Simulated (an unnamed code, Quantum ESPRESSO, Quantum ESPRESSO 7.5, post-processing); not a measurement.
## Li chain with one bond drawn out by 0.6 Å: ballistic transmission

Wanted: the transmission near the Fermi level and the conductance of this junction: Li chain with one bond drawn out by 0.6 Å.

Main program and level: Quantum ESPRESSO 7.5; plane-wave DFT, PBE, GBRV ultrasoft pseudopotentials (cross-check by the unnamed code with PAW datasets).

Report form: the programs' logs are mostly left out.

### Step 1. Starting point

The cell holds 10 atoms: 10 Li. Its edges and angles: a = 7.500 Å, b = 7.500 Å, c = 30.100 Å, α = 90.0°, β = 90.0°, γ = 90.0°. Regions: left lead, 5 atoms (5 Li); right lead, 5 atoms (5 Li). Vacuum lies along a and b. The structure is stacked along c, and the current runs across the ab planes.

### Step 2. Self-consistent run

One periodic cell holds a stretch of lead, the junction and more lead; the atoms stay as built.

scf.in

```
&control
  prefix = 'scf'
  outdir = './out'
  pseudo_dir = './pseudo'
  calculation = 'scf'
  tprnfor = .true.
/
&system
  ibrav = 0
  nat = 10
  ntyp = 1
  ecutwfc = 34
  ecutrho = 170
  occupations = 'smearing'
  smearing = 'mv'
  degauss = 0.01
/
&electrons
  conv_thr = 1e-07
  mixing_beta = 0.25
  electron_maxstep = 120
  mixing_mode = 'local-TF'
/
ATOMIC_SPECIES
  Li  6.9400  li_pbe_v1.4.uspp.F.UPF
CELL_PARAMETERS angstrom
  7.50000000000000 0.00000000000000 0.00000000000000
  0.00000000000000 7.50000000000000 0.00000000000000
  0.00000000000000 0.00000000000000 30.10000000000000
ATOMIC_POSITIONS crystal
  Li  0.500000000000 0.500000000000 0.000000000000
  Li  0.500000000000 0.500000000000 0.098006644518
  Li  0.500000000000 0.500000000000 0.196013289037
  Li  0.500000000000 0.500000000000 0.294019933555
  Li  0.500000000000 0.500000000000 0.392026578073
  Li  0.500000000000 0.500000000000 0.509966777409
  Li  0.500000000000 0.500000000000 0.607973421927
  Li  0.500000000000 0.500000000000 0.705980066445
  Li  0.500000000000 0.500000000000 0.803986710963
  Li  0.500000000000 0.500000000000 0.901993355482
K_POINTS automatic
  1 1 3 0 0 0
```

Launch:

```bash
OMP_NUM_THREADS=1 mpirun -n 2 pw.x -nk 1 -in scf.in > scf.out
```

Hardware: 2 MPI ranks of Arm Neoverse N1, shared host.

Read from the output:

* free energy: -1959.3076 eV
* Fermi energy: -2.804 eV

The run needed 16 iterations to bring the estimated error under 1e-07 Ry; the largest force on any atom, held or free, is 0.19 eV/Å.

### Step 3. The open system

prefixt takes both regions from one run: the lead from 0 to bdl, the scattering region from bdl to bds (units of alat). ikind = 1 puts the same lead on both sides. The program's T_tot counts both spins in a run without spin; the tables below give T per spin.

cond.in

```
&inputcond
  outdir = './out'
  prefixt = 'scf'
  tran_file = 'cond.dat'
  bdl = 0.7866666667
  bds = 4.0133333333
  ikind = 1
  ewind = 4.0
  epsproj = 1e-05
  nz1 = 7
  energy0 = 2.0
  denergy = -0.1
/
1
  0.00000000 0.00000000 1.00000000
41
```

Launch:

```bash
OMP_NUM_THREADS=1 mpirun -n 2 pwcond.x -in cond.in > cond.out
```

The run finished, but its numbers are not taken as the system's. The fault: a transmission that the second code doesn't bear out within a factor of two.

### Step 4. The open system, with epsproj = 0.01

How much does a setting matter? One run is repeated with a change.

cond.w.in is the input of step 3 with these lines changed:

```diff
@@ -3,3 +3,3 @@
   prefixt = 'scf'
-  tran_file = 'cond.dat'
+  tran_file = 'cond.w.dat'
   bdl = 0.7866666667
@@ -8,3 +8,3 @@
   ewind = 4.0
-  epsproj = 1e-05
+  epsproj = 0.01
   nz1 = 7
```

Launch:

```bash
OMP_NUM_THREADS=1 mpirun -n 2 pwcond.x -in cond.w.in > cond.w.out
```

Hardware: 2 MPI ranks.

The changed values were drawn from a wide range, not chosen for quality; the comparison shows what they did here together.

### Step 5. Cross-check with the unnamed code

As a check, the same structure is run in the unnamed code.

Level of this step: plane-wave DFT, PBE, unnamed-code PAW (unnamed code).

input.yaml

```yaml
crystal:
  lattice:
    - [7.5, 0.0, 0.0]
    - [0.0, 7.5, 0.0]
    - [0.0, 0.0, 30.1]
  atoms:
    - { symbol: Li, position: [0.5, 0.5, 0.0] }
    - { symbol: Li, position: [0.5, 0.5, 0.0980066445] }
    - { symbol: Li, position: [0.5, 0.5, 0.196013289] }
    - { symbol: Li, position: [0.5, 0.5, 0.2940199336] }
    - { symbol: Li, position: [0.5, 0.5, 0.3920265781] }
    - { symbol: Li, position: [0.5, 0.5, 0.5099667774] }
    - { symbol: Li, position: [0.5, 0.5, 0.6079734219] }
    - { symbol: Li, position: [0.5, 0.5, 0.7059800664] }
    - { symbol: Li, position: [0.5, 0.5, 0.803986711] }
    - { symbol: Li, position: [0.5, 0.5, 0.9019933555] }
kpoints:
  mp_grid: { grid: [1, 1, 4] }
hamiltonian:
  xc: pbe
scf:
  occupations: { method: fermi_dirac, width: 0.1 }
  convergence: { dr2_threshold: 1.0e-08 }
output:
  transmission:
    leads: [[0, 1]]
    e_range: [-2.0, 2.0]
    de: 0.05
    kmesh: [1, 1]
    reduced_basis: true
  write_potential: true
  write_density: true
  volumetric_format: npy
  elf: true
```

Launch:

```bash
dft run input.yaml --threads 2 --pin off --max-ram 4096MiB --backend cpu --events-out ev --progress --plain --runs-dir out
```

Elapsed: 67 s, on 2 threads; peak memory 1.2 GiB.

Numbers from this step:

```
free energy                                  : -2037.2799 eV
energy at zero smearing                      : -2037.1633 eV
smearing term TS                             : 0.2333 eV
Fermi energy                                 : -2.778 eV
symmetry operations                          : 16
transmission at the Fermi level, one spin    : 0.9573
lead channels at the Fermi level, one spin   : 1
step of the lead's Hamiltonian over a period : 3.9 meV
```

Per spin. Table of transmission by energy, zero at the Fermi level:

```
energy (eV)  transmission
      -2.00             0
      -1.85             0
      -1.70             0
      -1.60             0
      -1.45             0
      -1.30             0
      -1.15             0
      -1.05             0
      -0.90             0
      -0.75         0.495
      -0.60         0.810
      -0.50         0.868
      -0.35         0.915
      -0.20         0.943
      -0.05         0.956
       0.00         0.957
       0.05         0.958
       0.20         0.957
       0.35         0.958
       0.50         0.966
       0.60         0.974
       0.75         0.985
       0.90         0.994
       1.05         1.000
       1.10         1.000
       1.15         0.999
       1.30         0.963
       1.45             0
       1.60             0
       1.70             0
       1.85          1.35
       2.00          1.63
```

Per spin. The open channels by energy, zero at the Fermi level:

```
energy (eV)  open channels
      -2.00              0
      -1.90              0
      -1.80              0
      -1.70              0
      -1.55              0
      -1.45              0
      -1.35              0
      -1.25              0
      -1.15              0
      -1.05              0
      -0.90              0
      -0.80              0
      -0.70              1
      -0.60              1
      -0.50              1
      -0.40              1
      -0.25              1
      -0.15              1
      -0.05              1
       0.00              1
       0.05              1
       0.15              1
       0.25              1
       0.40              1
       0.50              1
       0.60              1
       0.70              1
       0.80              1
       0.90              1
       1.05              1
       1.15              1
       1.25              1
       1.35              1
       1.45              0
       1.55              0
       1.70              0
       1.80              2
       1.90              2
       2.00              2
```

Valence density in the ca plane at fractional y = 0.500, with atoms of Li within 0.2 Å of it. It is the smooth field of the valence electrons, not physical close to the nuclei.

Ten steps, logarithmic in the rise over the least value, from '0' (0.0 e/Å³) to '9' (7.1 e/Å³), each cell a mean:
```
00000000000000000000000000000000000000000000
00000000000000000000000000000000000000000000
00000000000000000000000000000000000000000000
00000000000000000000000000000000000000000000
00000000000000000000000000000000000000000000
00000000000000000000000000000000000000000000
00000000000000000000000000000000000000000000
00011000000110000001100000011000000110000001
00266311112663111116631111256311112563111115
00599611114996111149961111499611114996111138
00488411113884111138851111388511113785111127
00123111111231011012310110123101101231011012
00000000000000000000000000000000000000000000
00000000000000000000000000000000000000000000
00000000000000000000000000000000000000000000
00000000000000000000000000000000000000000000
00000000000000000000000000000000000000000000
00000000000000000000000000000000000000000000
00000000000000000000000000000000000000000000
00000000000000000000000000000000000000000000
```
Columns run along c (16.0 Å, from fractional 0.47 to 1.00 of the cell), rows up along a (7.5 Å). Atoms in or near the plane, at fractional coordinates: Li at (0.00, 0.50), Li at (0.51, 0.50), Li at (0.61, 0.50), Li at (0.71, 0.50), Li at (0.80, 0.50), Li at (0.90, 0.50).

Electrostatic potential energy in the ca plane at fractional y = 0.500, with atoms of Li within 0.2 Å of it. With pseudopotentials it is smooth inside the atoms' cores, unlike the true potential.

Values in eV, 11 rows by 16 columns, each cell a mean:
```
  1   1   1   1   1   1   1   1   1   1   1   1   1   1   1   1
  1   1   1   1   1   1   1   1   1   1   1   1   1   1   1   1
  0   0   0   0   0   0   0   0   0   0   0   0   0   0   0   0
 -1  -3  -1  -1  -3  -1  -2  -3  -1  -2  -3  -1  -2  -3  -1  -2
 -5 -17  -4  -5 -17  -4  -7 -16  -3  -8 -15  -3  -9 -14  -3 -10
 -8 -28  -7  -9 -28  -6 -11 -26  -5 -13 -25  -4 -15 -24  -4 -17
 -3 -11  -3  -4 -10  -3  -5 -10  -3  -5 -10  -2  -6  -9  -2  -7
 -1  -2  -1  -1  -2  -1  -1  -2   0  -1  -2   0  -1  -1   0  -1
  0   0   0   0   0   0   0   0   0   0   0   0   0   0   0   0
  1   1   1   1   1   1   1   1   1   1   1   1   1   1   1   1
  1   1   1   1   1   1   1   1   1   1   1   1   1   1   1   1
```
Columns run along c (16.0 Å, from fractional 0.47 to 1.00 of the cell; values clipped at the 3rd and 97th percentile), rows up along a (7.5 Å). Atoms in or near the plane, at fractional coordinates: Li at (0.00, 0.50), Li at (0.51, 0.50), Li at (0.61, 0.50), Li at (0.71, 0.50), Li at (0.80, 0.50), Li at (0.90, 0.50).

### Step 6. All levels side by side

All levels:

```
                   step  T at the Fermi level (per spin)  conductance (G0)  r.m.s. T(E) from the first  CPU time of the step (s)  peak memory (GiB)
                unnamed                           0.9573                 -                           0                     129.2              1.206
                 pwcond                                0                 0                       0.176                         -                  -
pwcond, changed setting                           0.9387            0.9387                      0.1064                         -                  -
```

Per spin. Table of transmission by energy, zero at the Fermi level:

```
energy (eV)  unnamed  pwcond  pwcond, changed setting
      -2.00       0       0                        0
      -1.90       0       0                        0
      -1.70       0       0                        0
      -1.60       0       0                        0
      -1.40       0       0                        0
      -1.30       0       0                        0
      -1.20       0       0                        0
      -1.00       0       0                        0
      -0.90       0       0                        0
      -0.80       0       0                        0
      -0.60   0.810   0.792                    0.772
      -0.50   0.868   0.855                    0.848
      -0.30   0.926   0.916                    0.914
      -0.20   0.943   0.930                    0.930
      -0.10   0.953   0.936                    0.938
       0.00   0.957       0                    0.939
       0.10   0.958   0.942                    0.943
       0.20   0.957   0.947                    0.948
       0.30   0.957   0.953                    0.954
       0.50   0.966   0.966                    0.967
       0.60   0.974   0.972                    0.973
       0.80   0.989   0.986                    0.986
       0.90   0.994   0.993                    0.993
       1.00   0.998   0.998                    0.998
       1.10   1.000   1.000                    1.000
       1.20   0.994   0.996                    0.996
       1.30   0.963   0.972                    0.972
       1.40  0.0674   0.645                    0.693
       1.60       0       0                        0
       1.70       0       0                        0
       1.90    1.49    1.44                     1.42
       2.00    1.63    1.61                     1.60
```

### Step 7. Results

* conductance by pwcond, in doubt: 0 G₀
* conductance by the unnamed code: 0.957 G₀

What this shows: pwcond (PBE, GBRV ultrasoft) gives 0 G₀ and the unnamed code (PAW) 0.957 G₀ a cell at the Fermi level; the pwcond value is in doubt, since its lead, cut out of the junction cell, has no channel at the Fermi level while the second code's lead has. No independent third code was run. The geometry is as built, not relaxed, and the leads are short.

[Logs are printed without paths, hosts, clocks, repeated set-up lines and the standing remarks that a program may print on its own settings, such as how far it seeks lower states.]

[Hosts, paths, dates, database ids (printed as entryN), source tags and the programs' standing remarks are cut or masked in the printed files.]

[Maps of the electrostatic potential energy from the unnamed code leave out the sawtooth potential of an applied field or a dipole correction, so their vacuum need not be flat; planar profiles and work functions include it.]
